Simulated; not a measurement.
# O on Al(100), bridge start, 2x2 cell: photoemission fingerprints, part 3 of 4

What would XPS and UPS show for O on Al(100), bridge start, 2x2 cell?

DFT, PBE, plane-wave PAW, default files, scalar-relativistic.

So far, work function, upper face (eV): step 2 (the clean face) 4.27; step 3 (relaxing the atoms) 4.65.

### 4. Layer-resolved bands, DOS and potential

This is the main run. States are solved along the surface zone's path and weighed by where they lie along the normal, since photoemission sees the top layers. The cell holds 4 small cells, so the bands are unfolded.

input.yaml reads:

```yaml
crystal:
  lattice:
    - [5.713422792, 0.0, 0.0]
    - [0.0, 5.713422792, 0.0]
    - [0.0, 0.0, 24.53]
  atoms:
    - { symbol: O, position: [0.5004027582, 0.0, 0.6864033481] }
    - { symbol: Al, position: [0.2324032003, 0.0, 0.6520786585] }
    - { symbol: Al, position: [0.7679165166, 0.0, 0.6519063] }
    - { symbol: Al, position: [-0.0007634759, 0.5, 0.6376106348] }
    - { symbol: Al, position: [0.499325219, 0.5, 0.6348402217] }
    - { symbol: Al, position: [0.2500867759, 0.2455559191, 0.5531909046] }
    - { symbol: Al, position: [0.7494646275, 0.2457201207, 0.553120726] }
    - { symbol: Al, position: [0.2500867759, 0.7544440809, 0.5531909046] }
    - { symbol: Al, position: [0.7494646275, 0.7542798793, 0.553120726] }
    - { symbol: Al, position: [0.0, 0.0, 0.470444354] }
    - { symbol: Al, position: [0.5, 0.0, 0.470444354] }
    - { symbol: Al, position: [0.0, 0.5, 0.470444354] }
    - { symbol: Al, position: [0.5, 0.5, 0.470444354] }
    - { symbol: Al, position: [0.25, 0.25, 0.388096209] }
    - { symbol: Al, position: [0.75, 0.25, 0.388096209] }
    - { symbol: Al, position: [0.25, 0.75, 0.388096209] }
    - { symbol: Al, position: [0.75, 0.75, 0.388096209] }
    - { symbol: Al, position: [0.0, 0.0, 0.305748064] }
    - { symbol: Al, position: [0.5, 0.0, 0.305748064] }
    - { symbol: Al, position: [0.0, 0.5, 0.305748064] }
    - { symbol: Al, position: [0.5, 0.5, 0.305748064] }
kpoints:
  mp_grid: { grid: [8, 8, 1] }
scf:
  occupations: { method: fermi_dirac, width: 0.05 }
  n_extra_bands: 22
hamiltonian:
  xc: pbe
  pseudopotentials: { kind: paw }
output:
  forces: true
  write_potential: true
  volumetric_format: []
  efg: { contact_densities: true }
  dos:
    projected:
      site_lists:
        adsorbate: [0]
        layer_1: [1, 2, 3, 4]
        layer_2: [5, 6, 7, 8]
        layer_3: [9, 10, 11, 12]
        other_layers: [13, 14, 15, 16, 17, 18, 19, 20]
    de: 0.05
    e_range: [-30, 12]
    method: { smearing: { sigma: 0.15, scheme: gaussian } }
  eigenstates:
    kpoints:
      - [0.0, 0.0, 0.0]
      - [-0.07142857, -0.07142857, 0.0]
      - [-0.14285714, -0.14285714, 0.0]
      - [-0.21428571, -0.21428571, 0.0]
      - [-0.28571429, -0.28571429, 0.0]
      - [-0.35714286, -0.35714286, 0.0]
      # [... 24 more points ...]
      - [0.0, -0.2, 0.0]
      - [0.0, -0.1, 0.0]
    e_range: [-8.0, 4.0]
    unfold:
      supercell_matrix: [[2, 0, 0], [0, 2, 0], [0, 0, 1]]
      layers:
        axis: 3
        edges: [0.142682, 0.406032, 0.406132, 0.588465, 0.594014, 0.849468]
efield:
  axis: 3
  dipole_correction: true
```

Run with:

```
dft run input.yaml --threads 4 --pin off --max-ram 12288MiB --backend cpu --events-out ev --progress --plain --runs-dir out
```

Numbers of over 12 decimals in the logs are rounded to 6 here.

The log of the run:

```text
[...]
Crystal: 21 atoms, lattice volume = 800.738 Å³
Basis set: ecut = 420 eV, 15661 PW (Γ), exchange–correlation on 80×80×360 points (8 copies of the dense FFT grid, shifted against one another)
Bands: 55, of which v1, the nominal top of the filled ones, is band 33 counted from 1 (32 counted from 0)
Symmetry: 2 space group operations
[...]
k-points: 25 of 64 (time reversal used)
[...]
SCF iter   1: F=—  HF=-11314.955486 eV  |F-HF|=—  |Δ(HF+E_count)|=         —  Δρ=1.60e-3  dr2=5.98e-1  ethr=1.77e-3  p=-0.121 e·Å  D=-2.74e-2 V/Å  ΔV_dip=0.67 eV  dr2_dipole=3.76e-1  V_vac-E_F(+/−)=4.77/4.10 eV  ⟨swp⟩=8.0  Hψ=7741  notcnv=0  defer=118
[...]
SCF iter   7: F=-11314.942031 eV  HF=-11314.942031 eV  |F-HF|=2.87e-8  |Δ(HF+E_count)|=   1.43e-7  Δρ=8.07e-7  dr2=9.25e-9  ethr=1.52e-10  p=-0.056 e·Å  D=-1.27e-2 V/Å  ΔV_dip=0.31 eV  dr2_dipole=2.28e-10  V_vac-E_F(+/−)=4.64/4.33 eV  ⟨swp⟩=31.5  Hψ=14222  notcnv=0
SCF 1 converged in 7 iterations: F = -11314.942031 eV  dr2 = 9.25e-9
[...]
efield: sawtooth ramp at fractional position 0.9461 (kept from the solve that this one continues, or follows in the run), width 0.1000; the density the first Hamiltonian is built on has a dipole p = -0.056 e·Å; the dipole correction subtracts the counter field D = -1.27e-2 V/Å, which shifts the + side's vacuum level by +0.31 eV against the − side's; the planar-averaged density in the ramp window peaks in size at 1.2e-6 e/Å³
[...]
SCF converged after 7 iterations
Free energy (F): -11314.942031 eV
[...]
Internal energy: -11314.874234 eV  (E = F + TS)
E sigma→0 (E₀):  -11314.908133 eV
Entropy (-TS):   -0.067797 eV (-3.228 meV/atom)
Fermi energy:    0.793463 eV
Dipole field:    D = -0.012722 V/Å  (p = -0.056298 e·Å, saw-weighted, corrected)
Work function:   Φ+ = 4.6378 eV   Φ− = 4.3257 eV
[...]
--- Forces (eV/Å), atoms counted from 1 ---
  atom   1  O     -0.01096219     0.00000000    -0.02970574
  atom   2  Al     0.04912334     0.00000000     0.06281661
  atom   3  Al    -0.04065210     0.00000000     0.06897990
  atom   4  Al     0.00362279     0.00000000     0.07296430
  atom   5  Al     0.00218903     0.00000000     0.01671193
  atom   6  Al    -0.01409480     0.04674222    -0.02369103
  atom   7  Al     0.01447732     0.04343480    -0.02025002
  atom   8  Al    -0.01409480    -0.04674222    -0.02369103
  atom   9  Al     0.01447732    -0.04343480    -0.02025002
  atom  10  Al    -0.00037194     0.00000000     0.00904042
  atom  11  Al    -0.00220754     0.00000000     0.04867391
  atom  12  Al     0.00133754     0.00000000     0.05152514
  atom  13  Al    -0.00324321     0.00000000     0.07818101
  atom  14  Al    -0.03598628     0.00121198     0.07322574
  atom  15  Al     0.03584689     0.00132926     0.07297044
  atom  16  Al    -0.03598628    -0.00121198     0.07322574
  atom  17  Al     0.03584689    -0.00132926     0.07297044
  atom  18  Al     0.00033747     0.00000000    -0.13713569
  atom  19  Al     0.00011385     0.00000000    -0.15132734
  atom  20  Al     0.00014838     0.00000000    -0.15355526
  atom  21  Al     0.00007759     0.00000000    -0.14166539
  max |Σ_I F_I| component: 1.40e-5 eV/Å
--- PAW observables at the nuclei: V_zz in 10²¹ V/m², potentials from the cell's mean, atoms counted from 1 ---
  atom   1  O  V_zz =    +3.895021   η = 0.2039   by run symmetry: allowed
            electrostatic potential = -615.442935 V   contact ρ = 2157.528372 e/Å³
  atom   2  Al V_zz =    -5.810129   η = 0.2526   by run symmetry: allowed
            electrostatic potential = -1221.158314 V   contact ρ = 10086.127115 e/Å³
  atom   3  Al V_zz =    -5.785749   η = 0.2562   by run symmetry: allowed
            electrostatic potential = -1221.163185 V   contact ρ = 10086.114924 e/Å³
  atom   4  Al V_zz =    -1.007687   η = 0.2594   by run symmetry: allowed
            electrostatic potential = -1220.917759 V   contact ρ = 10089.591228 e/Å³
  atom   5  Al V_zz =    -1.347538   η = 0.7650   by run symmetry: allowed
            electrostatic potential = -1221.014187 V   contact ρ = 10091.066366 e/Å³
  atom   6  Al V_zz =    -0.716751   η = 0.4605   by run symmetry: allowed
            electrostatic potential = -1221.352258 V   contact ρ = 10087.124883 e/Å³
  atom   7  Al V_zz =    -0.718650   η = 0.4368   by run symmetry: allowed
            electrostatic potential = -1221.353389 V   contact ρ = 10087.118340 e/Å³
  atom   8  Al V_zz =    -0.716751   η = 0.4605   by run symmetry: allowed
            electrostatic potential = -1221.352258 V   contact ρ = 10087.124883 e/Å³
  atom   9  Al V_zz =    -0.718650   η = 0.4368   by run symmetry: allowed
            electrostatic potential = -1221.353389 V   contact ρ = 10087.118340 e/Å³
  atom  10  Al V_zz =    +0.095688   η = 0.7840   by run symmetry: allowed
            electrostatic potential = -1221.245991 V   contact ρ = 10086.887331 e/Å³
  atom  11  Al V_zz =    -0.148764   η = 0.9094   by run symmetry: allowed
            electrostatic potential = -1221.246581 V   contact ρ = 10086.646592 e/Å³
  atom  12  Al V_zz =    -0.116506   η = 0.2049   by run symmetry: allowed
            electrostatic potential = -1221.226161 V   contact ρ = 10087.284116 e/Å³
  atom  13  Al V_zz =    +0.222643   η = 0.8939   by run symmetry: allowed
            electrostatic potential = -1221.215254 V   contact ρ = 10087.310513 e/Å³
  atom  14  Al V_zz =    -0.102262   η = 0.3281   by run symmetry: allowed
            electrostatic potential = -1221.253657 V   contact ρ = 10086.839670 e/Å³
  atom  15  Al V_zz =    -0.102237   η = 0.3162   by run symmetry: allowed
            electrostatic potential = -1221.253819 V   contact ρ = 10086.840019 e/Å³
  atom  16  Al V_zz =    -0.102262   η = 0.3281   by run symmetry: allowed
            electrostatic potential = -1221.253657 V   contact ρ = 10086.839670 e/Å³
  atom  17  Al V_zz =    -0.102237   η = 0.3162   by run symmetry: allowed
            electrostatic potential = -1221.253819 V   contact ρ = 10086.840019 e/Å³
  atom  18  Al V_zz =    +0.963165   η = 0.1191   by run symmetry: allowed
            electrostatic potential = -1221.199852 V   contact ρ = 10089.617298 e/Å³
  atom  19  Al V_zz =    +0.852410   η = 0.0544   by run symmetry: allowed
            electrostatic potential = -1221.221523 V   contact ρ = 10089.644628 e/Å³
  atom  20  Al V_zz =    +0.777138   η = 0.0381   by run symmetry: allowed
            electrostatic potential = -1221.260046 V   contact ρ = 10089.668644 e/Å³
  atom  21  Al V_zz =    +1.209571   η = 0.0761   by run symmetry: allowed
            electrostatic potential = -1221.183760 V   contact ρ = 10089.801215 e/Å³
--- Band table (eV; the first three rows and the last of 25) ---
  k-point 0: bands = [... 29 lower, -0.5449, -0.4464, -0.3119, 0.5017, 0.5868, 0.6503, 0.8849, 0.9582, ... 18 higher]
  k-point 1: bands = [... 29 lower, -0.0641, 0.0327, 0.1748, 0.2282, 0.3323, 0.7317, 1.1430, 1.2887, ... 18 higher]
  k-point 2: bands = [... 29 lower, -0.5383, -0.2004, 0.1569, 0.7718, 1.1366, 1.2300, 1.4195, 1.4507, ... 18 higher]
  k-point 24: bands = [... 29 lower, 0.7338, 1.0303, 1.2880, 1.3592, 1.3806, 1.4810, 1.6737, 1.7561, ... 18 higher]
```

Elapsed: 100 s, on 4 threads of Arm Neoverse V1, shared host; peak memory 2.2 GiB; 6.5 min of CPU time.

This step gave:

| Item | Value |
| --- | --- |
| free energy | -11314.9420 eV |
| energy at zero smearing | -11314.9081 eV |
| smearing term TS | 0.06780 eV |
| Fermi energy | 0.7935 eV |
| share of occupied states in no projected shell | 0.0142 of the occupied states in the window |
| DOS at the Fermi level | 8.184 states/eV/cell |
| work function, upper face | 4.638 eV |
| work function, lower face | 4.326 eV |

A(k,E), total over k along the path and E. Zero: Fermi level.

Ten even steps from '0' (0.02 eV⁻¹) to '9' (5.28 eV⁻¹), each cell a mean:
```
33342122143232225111021200012565533
32333222533200000320210022221143233
45463213221100000102201022211266434
42441243245100000332000311102222334
14313442411222112221021211232217541
54435324020000110010011033210002535
55432352300000000022211111011113665
65423523100000000001221100000121336
25354141110000000004212200012311172
95441311012100000121212021232111329
32214101000122222100221123211113153
55330100110000000000321110101230425
22111010011000000012011311122313252
02210110011210001210033112232133510
00112011000122222000012143322344200
00221102100000100000113411114433000
00012110110000000001101133552340000
00021111011000000021011332115300000
00002211001221011210111234551000000
00001111100012221000011244211000000
00000220110000000001102200000000000
00000012012000000021020000000000000
```
Columns: k along the path (Å⁻¹) from 0 to 3.75; rows upwards: E (eV) from -7.7 to 3.49.

A(k,E), top over k along the path and E. Zero: Fermi level.

Ten even steps from '_' (0.01 eV⁻¹) to '@' (0.94 eV⁻¹), each cell a mean:
```
----==++--::--++..++::==++======++::::--..==::--....::--++==**##++==--
----::==**==----##==--..__........::--..--::....======--::::--==------
****++++====::----::....__..________..====__::..==----::..--==**##==**
++==**++::====++::==--....____......==--..__..==::......::----::--++++
::++++::--==**::--....----------==--::..__--::--....::====::::++++##::
##++::==**--..::________........________....::..====--....__..::##--##
++**++++----==::..__________________....--::::......__......::==--##++
@@++**::::--::::::__________________..::----::--..__........--::::==@@
..**::--==::::..::--..______________..::::::::--__..__..--==::..::**..
**--====::::....__..--::____..__..::--::::::--..--::--==--::..::**::**
==::--..--....::..__..::==----==--::....::--....--==--::......**::====
..==::::__--..__::::__..__........____..--::::::::......::::**..--::..
::::::::::..::::::::--........__....----::::..==....::::--++::--==::::
::::----::==--::::--::--::..::::::----....::++--::::--++++::::++--..::
::--====**::--::....::==++++====++--::::--====::##%%##**++++@@++====::
--::::==::==::==--........::----::::::::----::##==--::::++**::::::..--
....::..::----__----..__....____......--::..::::::--====::............
______::--..::::..::--..____..__..::--....::::..--::..__....__________
....::....::::--......--==::..::----::..::::::--::--::--::::::::......
::::....::::..::--....::::====--::..__....--::++******++==------::::::
__________..--..----..______________..::==..==..______________________
______________--__::==..__________..==--__::__________________________
```
Columns: k along the path (Å⁻¹) from 0 to 3.75; rows upwards: E (eV) from -7.7 to 3.49.

A(k,E), middle over k along the path and E. Zero: Fermi level.

Values in eV⁻¹, 12 rows by 16 columns, each cell a mean:
```
0.73 0.74 0.51 0.57 0.96 0.46 0.14 0.48 0.35 0.27 0.22 0.27 0.33 0.88 0.87 0.79
0.83 1.02 0.52 0.67 0.76 0.20 0.03 0.17 0.43 0.30 0.25 0.33 0.25 0.64 0.90 0.75
0.68 0.74 0.73 0.82 0.59 0.28 0.26 0.30 0.41 0.28 0.27 0.32 0.37 0.30 1.10 0.69
1.29 0.80 0.81 0.77 0.16 0.03 0.04 0.03 0.43 0.35 0.32 0.27 0.21 0.21 0.95 1.31
1.17 1.08 0.90 0.58 0.17 0.03 0.02 0.02 0.30 0.54 0.38 0.11 0.22 0.52 0.48 1.27
1.30 0.76 0.65 0.19 0.16 0.27 0.25 0.27 0.24 0.39 0.31 0.58 0.53 0.34 0.49 1.21
1.09 0.68 0.23 0.13 0.18 0.06 0.08 0.06 0.13 0.49 0.41 0.28 0.35 0.48 0.57 1.20
0.36 0.29 0.25 0.14 0.13 0.25 0.22 0.26 0.18 0.32 0.49 0.56 0.52 0.51 0.91 0.28
0.08 0.42 0.21 0.25 0.08 0.05 0.09 0.05 0.04 0.27 0.65 0.29 0.57 0.87 0.77 0.03
0.02 0.36 0.27 0.19 0.30 0.12 0.03 0.08 0.26 0.18 0.56 0.78 0.92 0.91 0.06 0.02
0.01 0.13 0.40 0.24 0.13 0.29 0.36 0.32 0.17 0.23 0.32 1.24 0.71 0.08 0.02 0.01
0.01 0.01 0.38 0.27 0.26 0.08 0.02 0.05 0.25 0.25 0.47 0.06 0.04 0.02 0.01 0.01
```
Columns: k along the path (Å⁻¹) from 0 to 3.75; rows upwards: E (eV) from -7.7 to 3.49.

A(k,E), bottom over k along the path and E. Zero: Fermi level.

Values in eV⁻¹, 12 rows by 16 columns, each cell a mean:
```
0.53 0.71 0.42 0.51 0.74 0.50 0.36 0.53 0.35 0.33 0.26 0.28 0.36 0.75 1.02 0.58
0.84 0.88 0.43 0.58 0.62 0.14 0.06 0.14 0.40 0.29 0.34 0.36 0.29 0.66 0.90 0.76
0.67 0.61 0.68 0.58 0.40 0.34 0.34 0.35 0.39 0.22 0.30 0.49 0.59 0.40 0.79 0.70
1.01 0.75 0.79 0.61 0.10 0.03 0.04 0.03 0.29 0.32 0.36 0.42 0.30 0.21 0.61 1.02
0.84 0.73 0.69 0.44 0.19 0.03 0.02 0.02 0.22 0.50 0.43 0.11 0.20 0.40 0.36 0.87
0.93 0.54 0.39 0.24 0.20 0.31 0.28 0.31 0.26 0.44 0.26 0.46 0.41 0.27 0.41 0.93
0.61 0.41 0.17 0.16 0.27 0.08 0.10 0.07 0.19 0.44 0.37 0.22 0.27 0.40 0.54 0.66
0.18 0.27 0.19 0.12 0.16 0.36 0.32 0.38 0.26 0.18 0.42 0.46 0.45 0.49 0.66 0.13
0.04 0.29 0.18 0.20 0.07 0.06 0.13 0.06 0.04 0.21 0.46 0.27 0.57 0.69 0.36 0.02
0.01 0.21 0.26 0.15 0.24 0.10 0.03 0.06 0.22 0.13 0.37 0.75 0.61 0.43 0.03 0.01
0.01 0.06 0.30 0.22 0.10 0.23 0.29 0.26 0.13 0.19 0.30 0.60 0.33 0.03 0.01 0.01
0.00 0.01 0.20 0.27 0.23 0.06 0.02 0.04 0.22 0.25 0.29 0.03 0.02 0.01 0.01 0.00
```
Columns: k along the path (Å⁻¹) from 0 to 3.75; rows upwards: E (eV) from -7.7 to 3.49.

Peaks of A(k,E) at the labelled points: for each region the eleven nearest the zero at most, each over 6 % of that point's highest, less those above the energy where the solved bands run out; weight and spread sum the levels within three half widths or 0.3 eV, so near peaks share levels. Peaks of the spectral function, the first 40 of 123 rows:

| point | weight on | E (eV) | A (1/eV) | weight near the peak | rms spread of levels (eV) |
| --- | --- | --- | --- | --- | --- |
| M | total | -2.52 | 6.075 | 1.983 | 0.028 |
| M | total | -1.86 | 1.805 | 0.644 | 0.125 |
| M | total | -1.48 | 5.348 | 3.188 | 0.132 |
| M | total | -1.26 | 6.176 | 3.73 | 0.146 |
| M | total | -0.18 | 5.327 | 2.678 | 0.138 |
| M | total | 0.14 | 4.7 | 2.264 | 0.14 |
| M | total | 0.72 | 4.354 | 1.758 | 0.102 |
| M | total | 1.86 | 3.432 | 2.041 | 0.13 |
| M | total | 2.04 | 4.625 | 2.4 | 0.153 |
| M | total | 2.26 | 2.45 | 1.671 | 0.11 |
| M | total | 3.08 | 3.861 | 1.428 | 0.069 |
| M | top | -3.22 | 0.563 | 0.224 | 0.067 |
| M | top | -2.54 | 0.202 | 0.06 | 0.079 |
| M | top | -1.86 | 0.453 | 0.224 | 0.132 |
| M | top | -1.52 | 0.93 | 0.456 | 0.139 |
| M | top | -0.28 | 1.524 | 0.617 | 0.07 |
| M | top | 0.16 | 0.852 | 0.215 | 0.021 |
| M | top | 0.7 | 1.06 | 0.449 | 0.106 |
| M | top | 1.86 | 0.826 | 0.494 | 0.138 |
| M | top | 2.04 | 1.122 | 0.629 | 0.163 |
| M | top | 2.28 | 0.765 | 0.456 | 0.117 |
| M | top | 3.08 | 0.721 | 0.275 | 0.076 |
| M | middle | -2.54 | 3.957 | 1.3 | 0.024 |
| M | middle | -1.46 | 2.536 | 1.698 | 0.126 |
| M | middle | -1.24 | 3.707 | 2.014 | 0.137 |
| M | middle | -0.16 | 2.128 | 1.092 | 0.147 |
| M | middle | 0.12 | 2.274 | 1.058 | 0.133 |
| M | middle | 0.72 | 1.443 | 0.618 | 0.109 |
| M | middle | 1.86 | 1.278 | 0.745 | 0.128 |
| M | middle | 2.04 | 1.674 | 0.848 | 0.148 |
| M | middle | 3.08 | 2.131 | 0.747 | 0.059 |
| M | bottom | -2.52 | 1.893 | 0.613 | 0.024 |
| M | bottom | -1.86 | 0.668 | 0.231 | 0.12 |
| M | bottom | -1.46 | 1.872 | 0.986 | 0.118 |
| M | bottom | -1.34 | 2.081 | 1.422 | 0.17 |
| M | bottom | -1.12 | 1.92 | 0.957 | 0.107 |
| M | bottom | -0.18 | 1.758 | 0.884 | 0.138 |
| M | bottom | 0.14 | 1.514 | 0.732 | 0.14 |
| M | bottom | 0.72 | 1.812 | 0.679 | 0.09 |
| M | bottom | 1.88 | 1.298 | 0.78 | 0.127 |

The DOS has structure finer than the step of the table below, so its rows give means over 1 eV, whole bins alone (the curve runs from -20.8 to 3.23 eV). Peaks (eV: height): total -3.8: 10.5, -0.6: 11.0, 0.5: 10.3, 1.8: 12.4; Al 3p -1.3: 6.47, -0.6: 7.49, 0.5: 6.72, 1.9: 7.78; Al 3s -3.8: 2.96, -0.6: 2.94, 0.5: 2.93, 1.8: 3.38; O 2p -6.4: 1.39, -3.8: 2.16; O 2s -18.8: 5.43.

DOS against E, zero at the Fermi level; means over each step; values in states/eV/cell:

| E (eV) | total | Al 3p | Al 3s | O 2p | O 2s |
| --- | --- | --- | --- | --- | --- |
| -20 | 0 | 0 | 0 | 0 | 0 |
| -19 | 1.99 | 0.280 | 0.125 | 0.0173 | 1.56 |
| -18 | 0.0144 | 0.00203 | 9.0e-4 | 1.3e-4 | 0.0113 |
| -17 | 0 | 0 | 0 | 0 | 0 |
| -16 | 0 | 0 | 0 | 0 | 0 |
| -15 | 0 | 0 | 0 | 0 | 0 |
| -14 | 0 | 0 | 0 | 0 | 0 |
| -13 | 0 | 0 | 0 | 0 | 0 |
| -12 | 0 | 0 | 0 | 0 | 0 |
| -11 | 0.301 | 0.0758 | 0.225 | 5.5e-5 | 1.0e-4 |
| -10 | 1.64 | 0.768 | 0.866 | 9.0e-4 | 0.00102 |
| -9 | 2.82 | 1.63 | 1.18 | 0.00696 | 0.00308 |
| -8 | 3.92 | 2.40 | 1.45 | 0.0454 | 0.00770 |
| -7 | 4.81 | 2.78 | 1.64 | 0.366 | 0.00921 |
| -6 | 6.56 | 3.60 | 2.04 | 0.865 | 0.0197 |
| -5 | 6.66 | 4.00 | 1.90 | 0.676 | 0.0275 |
| -4 | 8.41 | 4.35 | 2.15 | 1.78 | 0.0273 |
| -3 | 7.82 | 4.64 | 2.25 | 0.797 | 0.00512 |
| -2 | 8.12 | 5.44 | 2.20 | 0.319 | 0.00675 |
| -1 | 8.95 | 6.10 | 2.38 | 0.184 | 0.0108 |
| 0 | 8.20 | 5.62 | 2.11 | 0.0993 | 0.0119 |
| 1 | 8.99 | 5.91 | 2.36 | 0.0935 | 0.0196 |
| 2 | 10.7 | 6.84 | 2.71 | 0.0940 | 0.0277 |

This run's widths, added to any smearing of the DOS itself: Gaussian 0.6 eV, Lorentzian 0.1 eV plus 0.05 an eV of depth. Intensity against binding energy, zero at the Fermi level; values in % of the maximum within 13 eV:

| binding energy (eV) | 21.2 eV | 40.8 eV | 1486.7 eV | 5414.7 eV | 8047.8 eV |
| --- | --- | --- | --- | --- | --- |
| -1 | 0.872 | 0.920 | 2.54 | 2.58 | 2.58 |
| 0 | 8.72 | 9.73 | 44.4 | 45.2 | 45.2 |
| 1 | 20.7 | 22.6 | 95.4 | 98.2 | 98.3 |
| 2 | 29.0 | 30.4 | 91.9 | 94.5 | 94.5 |
| 3 | 54.5 | 55.0 | 93.4 | 95.6 | 95.7 |
| 4 | 98.9 | 98.9 | 94.3 | 92.0 | 91.7 |
| 5 | 48.5 | 49.3 | 80.2 | 81.1 | 81.1 |
| 6 | 50.0 | 50.5 | 80.5 | 82.4 | 82.4 |
| 7 | 27.3 | 27.8 | 66.0 | 69.1 | 69.3 |
| 8 | 9.72 | 10.2 | 54.7 | 59.0 | 59.4 |
| 9 | 5.07 | 5.21 | 41.2 | 45.7 | 46.2 |
| 10 | 2.96 | 2.87 | 28.1 | 32.1 | 32.6 |
| 11 | 1.23 | 1.22 | 10.6 | 12.2 | 12.3 |
| 12 | - | 0.616 | 3.23 | 3.38 | 3.37 |
| 13 | - | 0.483 | 2.29 | 2.19 | 2.15 |
| 14 | - | 0.456 | 2.25 | 1.99 | 1.91 |
| 15 | - | 0.516 | 2.82 | 2.33 | 2.19 |
| 16 | - | 0.737 | 4.49 | 3.53 | 3.26 |
| 17 | - | 1.50 | 9.93 | 7.58 | 6.93 |
| 18 | - | 5.78 | 39.8 | 30.0 | 27.3 |
| 19 | - | 13.1 | 91.0 | 68.3 | 62.2 |
| 20 | - | 3.11 | 21.3 | 16.1 | 14.6 |

(Continued in part 4 of 4.)

[Logs are printed without paths, hosts, clocks, repeated set-up lines and the standing remarks that a program may print on its own settings, such as how far it seeks lower states.]

[Hosts, paths, dates, database ids (printed as entryN), source tags and the programs' standing remarks are cut or masked in the printed files.]

[Maps of the electrostatic potential energy from the program leave out the sawtooth potential of an applied field or a dipole correction, so their vacuum need not be flat; work functions include it.]
